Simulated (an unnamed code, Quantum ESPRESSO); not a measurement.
# Work function of Al(111), 5 layers, one monolayer of Se on top sites, part 2 of 6

How much energy does it take to lift an electron out of Al(111), 5 layers, one monolayer of Se on top sites, and how far do the settings matter?

Quantum ESPRESSO 7.5; plane-wave DFT, PBE, GBRV ultrasoft pseudopotentials; geometry and cross-check by the unnamed code with PAW datasets.

So far. Step 2 (Relaxation with the unnamed code): The relaxation lowers the energy by 7 meV an atom. Held were the atoms numbered 1, 2 and 3; the forces quoted are those on the free ones.

### 3. SCF with pw.x

The two faces differ, so the slab has a dipole. tefield with eamp = 0 and dipfield cancel the false field of the periodic images; the ramp (emaxpos, eopreg) must lie in the vacuum. pw.x drops all symmetry for this, which costs k-points.

Level of this step: plane-wave DFT, PBE, GBRV ultrasoft pseudopotentials (Quantum ESPRESSO 7.5).

Input file scf.in:

```
&control
  prefix = 'scf'
  outdir = './out'
  pseudo_dir = './pseudo'
  calculation = 'scf'
  tprnfor = .true.
  tefield = .true.
  dipfield = .true.
/
&system
  ibrav = 0
  nat = 6
  ntyp = 2
  ecutwfc = 40
  ecutrho = 200
  occupations = 'smearing'
  smearing = 'mv'
  degauss = 0.02
  edir = 3
  emaxpos = 0.97
  eopreg = 0.04
  eamp = 0.0
/
&electrons
  conv_thr = 1e-07
  mixing_beta = 0.4
  electron_maxstep = 120
  mixing_mode = 'local-TF'
/
ATOMIC_SPECIES
  Al  26.9815  al_pbe_v1.uspp.F.UPF
  Se  78.9710  se_pbe_v1.uspp.F.UPF
CELL_PARAMETERS angstrom
  2.86378246382125 0.00000000000000 0.00000000000000
  1.43189123191063 2.48010836458159 0.00000000000000
  0.00000000000000 0.00000000000000 28.35307436090000
ATOMIC_POSITIONS crystal
  Al  0.666666666667 0.666666666667 0.292737214100
  Al  0.000000000000 0.000000000000 0.375206880700
  Al  0.333333333333 0.333333333333 0.457676547400
  Al  0.666666666667 0.666666666667 0.539451095124
  Al  0.000000000000 -0.000000000000 0.621650508148
  Se  0.000000000000 -0.000000000000 0.711813951762
K_POINTS automatic
  12 12 1 0 0 0
```

Command:

```console
OMP_NUM_THREADS=1 mpirun -n 2 pw.x -nk 2 -in scf.in > scf.out
```

Output:

```text
Program PWSCF v.7.5 starts
[citation notice left out]

     Parallel version (MPI & OpenMP), running on       2 processor cores
     Number of MPI processes:                 2
     Threads/MPI process:                     1

     MPI processes distributed on     1 nodes
[...]
Current dimensions of program PWSCF are:
     Max number of different atomic species (ntypx) = 10
     Max number of k-points (npk) =  40000
     Max angular momentum in pseudopotentials (lmaxx) =  4
     Presently no symmetry can be used with electric field

     K-points division:     npool     =       2
     Subspace diagonalization in iterative solution of the eigenvalue problem:
     a serial algorithm will be used

     G-vector sticks info
     --------------------
     sticks:   dense  smooth     PW     G-vecs:    dense   smooth      PW
     Sum         409     313    109                64777    46307    9271

     Using Slab Decomposition

     bravais-lattice index     =            0
     lattice parameter (alat)  =       5.4118  a.u.
     unit-cell volume          =    1358.9624 (a.u.)^3
     number of atoms/cell      =            6
     number of atomic types    =            2
     number of electrons       =        21.00
     number of Kohn-Sham states=           15
     kinetic-energy cutoff     =      40.0000  Ry
     charge density cutoff     =     200.0000  Ry
     scf convergence threshold =      1.0E-07
     mixing beta               =       0.4000
     number of iterations used =            8  local-TF  mixing
     Exchange-correlation= SLA  PW   PBE  PBE
                           (   1   4   3   4   0   0   0)

     celldm(1)=   5.411765  celldm(2)=   0.000000  celldm(3)=   0.000000
     celldm(4)=   0.000000  celldm(5)=   0.000000  celldm(6)=   0.000000

     crystal axes: (cart. coord. in units of alat)
               a(1) = (   1.000000   0.000000   0.000000 )
               a(2) = (   0.500000   0.866025   0.000000 )
               a(3) = (   0.000000   0.000000   9.900568 )

     reciprocal axes: (cart. coord. in units 2 pi/alat)
               b(1) = (  1.000000 -0.577350  0.000000 )
               b(2) = (  0.000000  1.154701  0.000000 )
               b(3) = (  0.000000  0.000000  0.101004 )

     PseudoPot. # 1 for Al read from file:
     ./pseudo/al_pbe_v1.uspp.F.UPF
     Pseudo is Ultrasoft + core correction, Zval =  3.0
     Generated by new atomic code, or converted to UPF format
     Using radial grid of  893 points,  3 beta functions with:
                l(1) =   0
                l(2) =   1
                l(3) =   2
     Q(r) pseudized with  8 coefficients,  rinner =    0.900   0.900   0.900
                                                       0.900   0.900

     PseudoPot. # 2 for Se read from file:
     ./pseudo/se_pbe_v1.uspp.F.UPF
     Pseudo is Ultrasoft + core correction, Zval =  6.0
     Generated by new atomic code, or converted to UPF format
     Using radial grid of  877 points,  6 beta functions with:
                l(1) =   0
                l(2) =   0
                l(3) =   1
                l(4) =   1
                l(5) =   2
                l(6) =   2
     Q(r) pseudized with  8 coefficients,  rinner =    1.300   1.300   1.300
                                                       1.300   1.300

     atomic species   valence    mass     pseudopotential
     Al                3.00    26.98150     Al( 1.00)
     Se                6.00    78.97100     Se( 1.00)

     No symmetry found

   Cartesian axes

     site n.     atom                  positions (alat units)
         1        Al     tau(   1) = (   1.0000000   0.5773503   2.8982648  )
         2        Al     tau(   2) = (   0.0000000   0.0000000   3.7147614  )
         3        Al     tau(   3) = (   0.5000000   0.2886751   4.5312580  )
         4        Al     tau(   4) = (   1.0000000   0.5773503   5.3408725  )
         5        Al     tau(   5) = (   0.0000000   0.0000000   6.1546934  )
         6        Se     tau(   6) = (   0.0000000   0.0000000   7.0473628  )

     number of k points=    74  Marzari-Vanderbilt smearing, width (Ry)=  0.0200
                       cart. coord. in units 2pi/alat
        k(    1) = (   0.0000000   0.0000000   0.0000000), wk =   0.0138889
        k(    2) = (   0.0000000   0.0962250   0.0000000), wk =   0.0277778
        k(    3) = (   0.0000000   0.1924501   0.0000000), wk =   0.0277778
        k(    4) = (   0.0000000   0.2886751   0.0000000), wk =   0.0277778
        k(    5) = (   0.0000000   0.3849002   0.0000000), wk =   0.0277778
        k(    6) = (   0.0000000   0.4811252   0.0000000), wk =   0.0277778
        k(    7) = (   0.0000000  -0.5773503   0.0000000), wk =   0.0138889
        k(    8) = (   0.0833333  -0.0481125   0.0000000), wk =   0.0277778
        k(    9) = (   0.0833333   0.0481125   0.0000000), wk =   0.0277778
        k(   10) = (   0.0833333   0.1443376   0.0000000), wk =   0.0277778
[...]
k(   74) = (  -0.5000000  -0.2886751   0.0000000), wk =   0.0138889

     Dense  grid:    64777 G-vectors     FFT dimensions: (  25,  25, 243)

     Smooth grid:    46307 G-vectors     FFT dimensions: (  24,  24, 216)

     Initial potential from superposition of free atoms

     starting charge      20.9876, renormalised to      21.0000

     negative rho (up, down):  1.769E-04 0.000E+00

     Adding external electric field

     Computed dipole along edir(3) :
        Dipole               -0.0474 Ry au,         -0.1204 Debye
        Dipole field         -0.0004 Ry au,

        Potential amp.        0.0451 Ry
        Total length         51.4364 bohr

     Starting wfcs are   24 randomized atomic wfcs

     Self-consistent Calculation

     iteration #  1     ecut=    40.00 Ry     beta= 0.40
     Davidson diagonalization with overlap
     ethr =  1.00E-02,  avg # of iterations =  3.1

     negative rho (up, down):  2.779E-06 0.000E+00

     Adding external electric field

     Computed dipole along edir(3) :
        Dipole               -0.0451 Ry au,         -0.1146 Debye
        Dipole field         -0.0004 Ry au,

        Potential amp.        0.0429 Ry
        Total length         51.4364 bohr

     total cpu time spent up to now is        8.5 secs

     total energy              =     -77.12824119 Ry
     estimated scf accuracy    <       3.22773133 Ry

[...]
Dipole               -0.0265 Ry au,         -0.0674 Debye
[...]
total energy              =     -77.10112755 Ry
     estimated scf accuracy    <       0.00180167 Ry

     iteration #  9     ecut=    40.00 Ry     beta= 0.40
[...]
negative rho (up, down):  3.231E-03 0.000E+00

[...]
Dipole               -0.0252 Ry au,         -0.0641 Debye
[...]
total energy              =     -77.10096544 Ry
     estimated scf accuracy    <       0.00613506 Ry

     iteration # 10     ecut=    40.00 Ry     beta= 0.40
[...]
negative rho (up, down):  1.010E-03 0.000E+00

[...]
Dipole               -0.0332 Ry au,         -0.0843 Debye
[...]
total energy              =     -77.10108798 Ry
     estimated scf accuracy    <       0.00236359 Ry

     iteration # 11     ecut=    40.00 Ry     beta= 0.40
[...]
negative rho (up, down):  5.452E-04 0.000E+00

[...]
Dipole               -0.0357 Ry au,         -0.0908 Debye
[...]
total energy              =     -77.10115816 Ry
     estimated scf accuracy    <       0.00109845 Ry

     iteration # 12     ecut=    40.00 Ry     beta= 0.40
[...]
negative rho (up, down):  5.472E-05 0.000E+00

[...]
Dipole               -0.0448 Ry au,         -0.1138 Debye
[...]
total energy              =     -77.10115909 Ry
     estimated scf accuracy    <       0.00031305 Ry

     iteration # 13     ecut=    40.00 Ry     beta= 0.40
[...]
negative rho (up, down):  9.073E-05 0.000E+00

[...]
Dipole               -0.0444 Ry au,         -0.1127 Debye
[...]
total energy              =     -77.10118672 Ry
     estimated scf accuracy    <       0.00006223 Ry

     iteration # 14     ecut=    40.00 Ry     beta= 0.40
[...]
negative rho (up, down):  4.485E-04 0.000E+00

[...]
Dipole               -0.0392 Ry au,         -0.0997 Debye
[...]
total energy              =     -77.10119543 Ry
     estimated scf accuracy    <       0.00004352 Ry

     iteration # 15     ecut=    40.00 Ry     beta= 0.40
[...]
negative rho (up, down):  2.843E-04 0.000E+00

[...]
Dipole               -0.0385 Ry au,         -0.0979 Debye
[...]
total energy              =     -77.10119822 Ry
     estimated scf accuracy    <       0.00004463 Ry

     iteration # 16     ecut=    40.00 Ry     beta= 0.40
[...]
negative rho (up, down):  2.613E-04 0.000E+00

[...]
Dipole               -0.0383 Ry au,         -0.0973 Debye
[...]
total energy              =     -77.10120026 Ry
     estimated scf accuracy    <       0.00000127 Ry

     iteration # 17     ecut=    40.00 Ry     beta= 0.40
[...]
negative rho (up, down):  2.371E-04 0.000E+00

[...]
Dipole               -0.0378 Ry au,         -0.0960 Debye
[...]
total energy              =     -77.10120161 Ry
     estimated scf accuracy    <       0.00000068 Ry

     iteration # 18     ecut=    40.00 Ry     beta= 0.40
[...]
negative rho (up, down):  2.558E-04 0.000E+00

[...]
Dipole               -0.0378 Ry au,         -0.0960 Debye
[...]
total energy              =     -77.10120171 Ry
     estimated scf accuracy    <       0.00000039 Ry

     iteration # 19     ecut=    40.00 Ry     beta= 0.40
[...]
negative rho (up, down):  2.512E-04 0.000E+00

[...]
Dipole               -0.0359 Ry au,         -0.0913 Debye
[...]
End of self-consistent calculation

          k = 0.0000 0.0000 0.0000 (  5891 PWs)   bands (ev):

   -13.8967  -8.8540  -8.1711  -7.1015  -5.6962  -4.1395  -2.5209  -0.5757
     1.7228   4.0744   5.5699   5.6363   5.6363   6.2495   6.4586

          k = 0.0000 0.0962 0.0000 (  5911 PWs)   bands (ev):

   -13.7515  -8.6871  -8.0049  -6.9367  -5.5338  -3.9828  -2.3683  -0.4260
     1.8721   4.2242   4.5955   5.3571   5.7308   6.4066   6.6211

          k = 0.0000 0.1925 0.0000 (  5863 PWs)   bands (ev):

   -13.3220  -8.1874  -7.5075  -6.4435  -5.0486  -3.5165  -1.9154   0.0139
     2.2421   2.4732   4.6572   4.7026   6.1803   6.8104   7.0484

          k = 0.0000 0.2887 0.0000 (  5837 PWs)   bands (ev):

   -12.6318  -7.3580  -6.6823  -5.6265  -4.2478  -2.7559  -1.1891  -0.0608
     0.7764   2.9675   3.9748   4.2348   4.8913   5.5516   5.9276

          k = 0.0000 0.3849 0.0000 (  5798 PWs)   bands (ev):

   -11.7448  -6.2044  -5.5364  -4.4971  -3.1550  -2.2785  -1.7424  -0.2122
     1.2816   1.7982   2.4232   3.3269   3.3669   4.1642   4.7718

          k = 0.0000 0.4811 0.0000 (  5750 PWs)   bands (ev):

   -10.8423  -4.7408  -4.1848  -3.9432  -3.0348  -1.8096  -0.9367  -0.6204
    -0.2872   0.7431   1.4580   2.4088   2.9743   3.1153   4.3223

[...]
the Fermi energy is     2.0768 ev

!    total energy              =     -77.10120169 Ry
     estimated scf accuracy    <       0.00000009 Ry
     smearing contrib. (-TS)   =      -0.00087777 Ry
     internal energy E=F+TS    =     -77.10032392 Ry

     The total energy is F=E-TS. E is the sum of the following terms:
     one-electron contribution =    -423.57728735 Ry
     hartree contribution      =     218.10498822 Ry
     xc contribution           =     -51.04211547 Ry
     ewald contribution        =     179.41407873 Ry
     electric field correction =       0.00001194 Ry

     convergence has been achieved in  19 iterations

     negative rho (up, down):  2.512E-04 0.000E+00

     Forces acting on atoms (cartesian axes, Ry/au):

     atom    1 type  1   force =     0.00000000   -0.00000003    0.00008129
     atom    2 type  1   force =    -0.00000003    0.00000002    0.00432583
     atom    3 type  1   force =     0.00000002    0.00000004   -0.00394399
     atom    4 type  1   force =     0.00000001   -0.00000004   -0.00014865
     atom    5 type  1   force =     0.00000001   -0.00000003   -0.00086540
     atom    6 type  2   force =    -0.00000000    0.00000003    0.00055092

     Total force =     0.005946     Total SCF correction =     0.000583

[...]
=------------------------------------------------------------------------------=
   JOB DONE.
=------------------------------------------------------------------------------=
[key lines of the parts left out:]
Dipole field         -0.0003 Ry au,
```

This step gave:

- free energy: -1049.0153 eV
- Fermi energy: 2.077 eV
- dipole along the normal: -0.01901 e·Å

The run needed 19 iterations to bring the estimated error under 1e-07 Ry; the largest force on any atom, held or free, is 0.11 eV/Å.

### 4. Potential by pp.x

The vacuum level is read from the electrostatic potential (plot_num = 11), averaged over planes.

Input file pot.in:

```
&inputpp
  prefix = 'scf'
  outdir = './out'
  filplot = 'pot.dat'
  plot_num = 11
/
```

Command:

```console
OMP_NUM_THREADS=1 mpirun -n 2 pp.x -in pot.in > pot.out
```

Output:

```text
[banner, memory and clock lines left out]
Program POST-PROC v.7.5 starts

          URL

     ./out/scf.save/

     IMPORTANT: XC functional enforced from input :
     Exchange-correlation= PBE
                           (   1   4   3   4   0   0   0)
     Any further DFT definition will be discarded
     Please, verify this is what you really want

     negative rho (up, down):  2.512E-04 0.000E+00

     Adding external electric field

     Computed dipole along edir(3) :
        Dipole               -0.0359 Ry au,         -0.0913 Debye
        Dipole field         -0.0003 Ry au,

        Potential amp.        0.0342 Ry
        Total length         51.4364 bohr

     Calling punch_plot, plot_num =  11

     Adding external electric field

     Computed dipole along edir(3) :
        Dipole               -0.0359 Ry au,         -0.0913 Debye
        Dipole field         -0.0003 Ry au,

        Potential amp.        0.0342 Ry
        Total length         51.4364 bohr

     Writing data to file  pot.dat
     Message from routine chdens:
     namelist plot not found or invalid, exiting
```

Numbers from this step:

- work function of the upper face: 4.507 eV
- slope of the potential above: 5.42e-5 eV/Å
- upper vacuum line continued to the top atoms, over the Fermi level: 4.507 eV
- slope of the potential below: -2.23e-4 eV/Å
- lower vacuum line continued to the bottom atoms, over the Fermi level: 4.021 eV

The potential energy, planar mean oscillates, so the rows of the table below give means over windows of 2.33 Å about each position, cut where the curve ends. Its maxima inside the range that stand out by 2 % of the span (Å: eV): 9.5: -0.480, 11.8: -0.438, 14.1: -0.618, 16.5: -0.601, 18.9: 0.998. Its minima: 8.3: -14.1, 10.6: -14.2, 13.0: -14.3, 15.3: -14.2, 17.6: -14.3, 20.2: -23.7.

Electrostatic potential energy of an electron, with the sawtooth; zero at the Fermi level. The potential energy, planar mean by z; means over each step:

```csv
z (Å),"potential energy, planar mean (eV)"
1.17,4.03
3.50,4.02
5.83,3.68
8.16,-6.45
10.48,-6.76
12.82,-6.79
15.14,-6.84
17.48,-6.80
19.80,-9.70
22.13,3.53
24.46,4.51
26.80,4.49
```

Electrostatic potential energy in the ca plane at fractional y = 0.000, with atoms of Al and Se within 0.2 Å of it. With pseudopotentials it is smooth inside the atoms' cores, unlike the true potential.

Values in eV, 5 rows by 16 columns, each cell a mean:
```
-28  -1  -1   1  -1  -1 -31 -27 -12 -57 -10   4   4   5   5   5
 -6  -3  -7  -1  -8  -2  -7  -6  -1 -12   0   4   4   5   5   5
 -1  -4 -11  -3 -11  -3  -1  -1   1  -1   2   4   4   5   5   5
-12  -2  -5   0  -5  -2 -14 -12  -4 -28  -2   4   4   5   5   5
-35  -1   0   2   0  -1 -39 -33 -17 -62 -14   4   4   5   5   5
```
Columns run along c (16.0 Å, from fractional 0.38 to 0.95 of the cell; values clipped at the 3rd and 97th percentile), rows up along a (2.9 Å). Atoms in or near the plane, at fractional coordinates: Al at (0.62, 0.00), Se at (0.71, 0.00).

The vacuum is flat to 0.2 meV/Å, so its level is well defined. Inside the slab the curve depends on the local part of the pseudopotentials; only the vacuum level has a meaning of its own.

### 5. Planar and running averages

A running mean over one period damps the atomic wiggles and leaves the mean of this pseudopotential's potential.

Input file avg.in:

```
1
pot.dat
1.0
485
3
4.4186872413
```

Command:

```console
OMP_NUM_THREADS=1 average.x < avg.in > avg.out
```

Output:

```text
[banner, memory and clock lines left out]
Program AVERAGE v.7.5 starts

          URL

     Reading header from file  pot.dat
     Reading data from file  pot.dat
     Output written to file avg.dat

[...]
```

Read from the output:

- average.x's running mean inside the slab, on the run's own zero: -4.673 eV
- mean potential by an exact Fourier window inside the slab, on the run's own zero: -4.674 eV

The potential energy (planar mean) oscillates, so the rows of the table below give means over windows of 2.34 Å about each position, cut where the curve ends. Its maxima inside the range that stand out by 2 % of the span (Å: eV): 9.5: -0.522, 11.8: -0.482, 14.1: -0.648, 16.4: -0.621, 18.9: 1.03. Its minima: 8.3: -14.2, 10.6: -14.2, 13.0: -14.3, 15.3: -14.2, 17.7: -14.3, 20.2: -23.7.

Electrostatic potential energy of an electron, with the sawtooth; zero at the Fermi level; window 2.3383 Å. Table of potential energy by z; means over each step:

```csv
z (Å),planar mean (eV),running mean (eV)
1.17,4.03,4.06
3.51,4.02,4.02
5.85,3.65,3.06
8.19,-6.46,-5.58
10.53,-6.74,-6.74
12.87,-6.77,-6.80
15.21,-6.81,-6.84
17.55,-6.75,-6.52
19.89,-9.72,-8.56
22.23,3.77,2.17
24.57,4.51,4.50
26.91,4.48,4.44
```

Where the running mean is not flat inside, average.x's window, rounded to the grid, doesn't match the spacings there.

### 6. Density by pp.x

plot_num = 0 writes the valence density.

Input file rho.in:

```
&inputpp
  prefix = 'scf'
  outdir = './out'
  filplot = 'rho.dat'
  plot_num = 0
/
```

Command:

```console
OMP_NUM_THREADS=1 mpirun -n 2 pp.x -in rho.in > rho.out
```

Output:

```text
[banner, memory and clock lines left out]
Program POST-PROC v.7.5 starts

          URL

     ./out/scf.save/

     IMPORTANT: XC functional enforced from input :
     Exchange-correlation= PBE
                           (   1   4   3   4   0   0   0)
     Any further DFT definition will be discarded
     Please, verify this is what you really want

     negative rho (up, down):  2.512E-04 0.000E+00

     Adding external electric field

     Computed dipole along edir(3) :
        Dipole               -0.0359 Ry au,         -0.0913 Debye
        Dipole field         -0.0003 Ry au,

        Potential amp.        0.0342 Ry
        Total length         51.4364 bohr

     Calling punch_plot, plot_num =   0
     Writing data to file  rho.dat
     Message from routine chdens:
     namelist plot not found or invalid, exiting
```

This step gave:

- electrons by integration: 21.00 e

Mean over planes. Table of valence density, planar mean by z:

```csv
z (Å),"valence density, planar mean (e/Å³)"
4,4.1e-5
5,4.8e-4
6,0.00590
7,0.0609
8,0.175
9,0.179
10,0.184
11,0.173
12,0.179
13,0.195
14,0.180
15,0.176
16,0.182
17,0.186
18,0.159
19,0.176
20,0.436
21,0.263
22,0.0153
23,7.5e-4
24,4.2e-5
```

Valence density in the ca plane at fractional y = 0.000, with atoms of Al and Se within 0.2 Å of it. It is the smooth field of the valence electrons, not physical close to the nuclei.

Ten steps, logarithmic in the rise over the least value, from '0' (0.0 e/Å³) to '9' (1.8 e/Å³), each cell a mean:
```
54555555444455555455356787777531000000000000
45555555544555555544555678876421000000000000
55555555555555555555544567765320000000000000
55555555555555555555444455654210000000000000
55555555555555555555544456664310000000000000
55555555555555555555555677776421000000000000
34555555444555555434456787787531000000000000
74555554444455555477356879978531000000000000
```
Columns run along c (16.0 Å, from fractional 0.38 to 0.95 of the cell), rows up along a (2.9 Å). Atoms in or near the plane, at fractional coordinates: Al at (0.62, 0.00), Se at (0.71, 0.00).

The density integrates to 21.000 electrons, as the 21 of the input ask.

[end of part 2 of 6]

[Logs are printed without paths, hosts, clocks, repeated set-up lines and the standing remarks that a program may print on its own settings, such as how far it seeks lower states.]

[Hosts, paths, dates, database ids (printed as entryN), source tags and the programs' standing remarks are cut or masked in the printed files.]

[Maps of the electrostatic potential energy from the unnamed code leave out the sawtooth potential of an applied field or a dipole correction, so their vacuum need not be flat; planar profiles and work functions include it.]
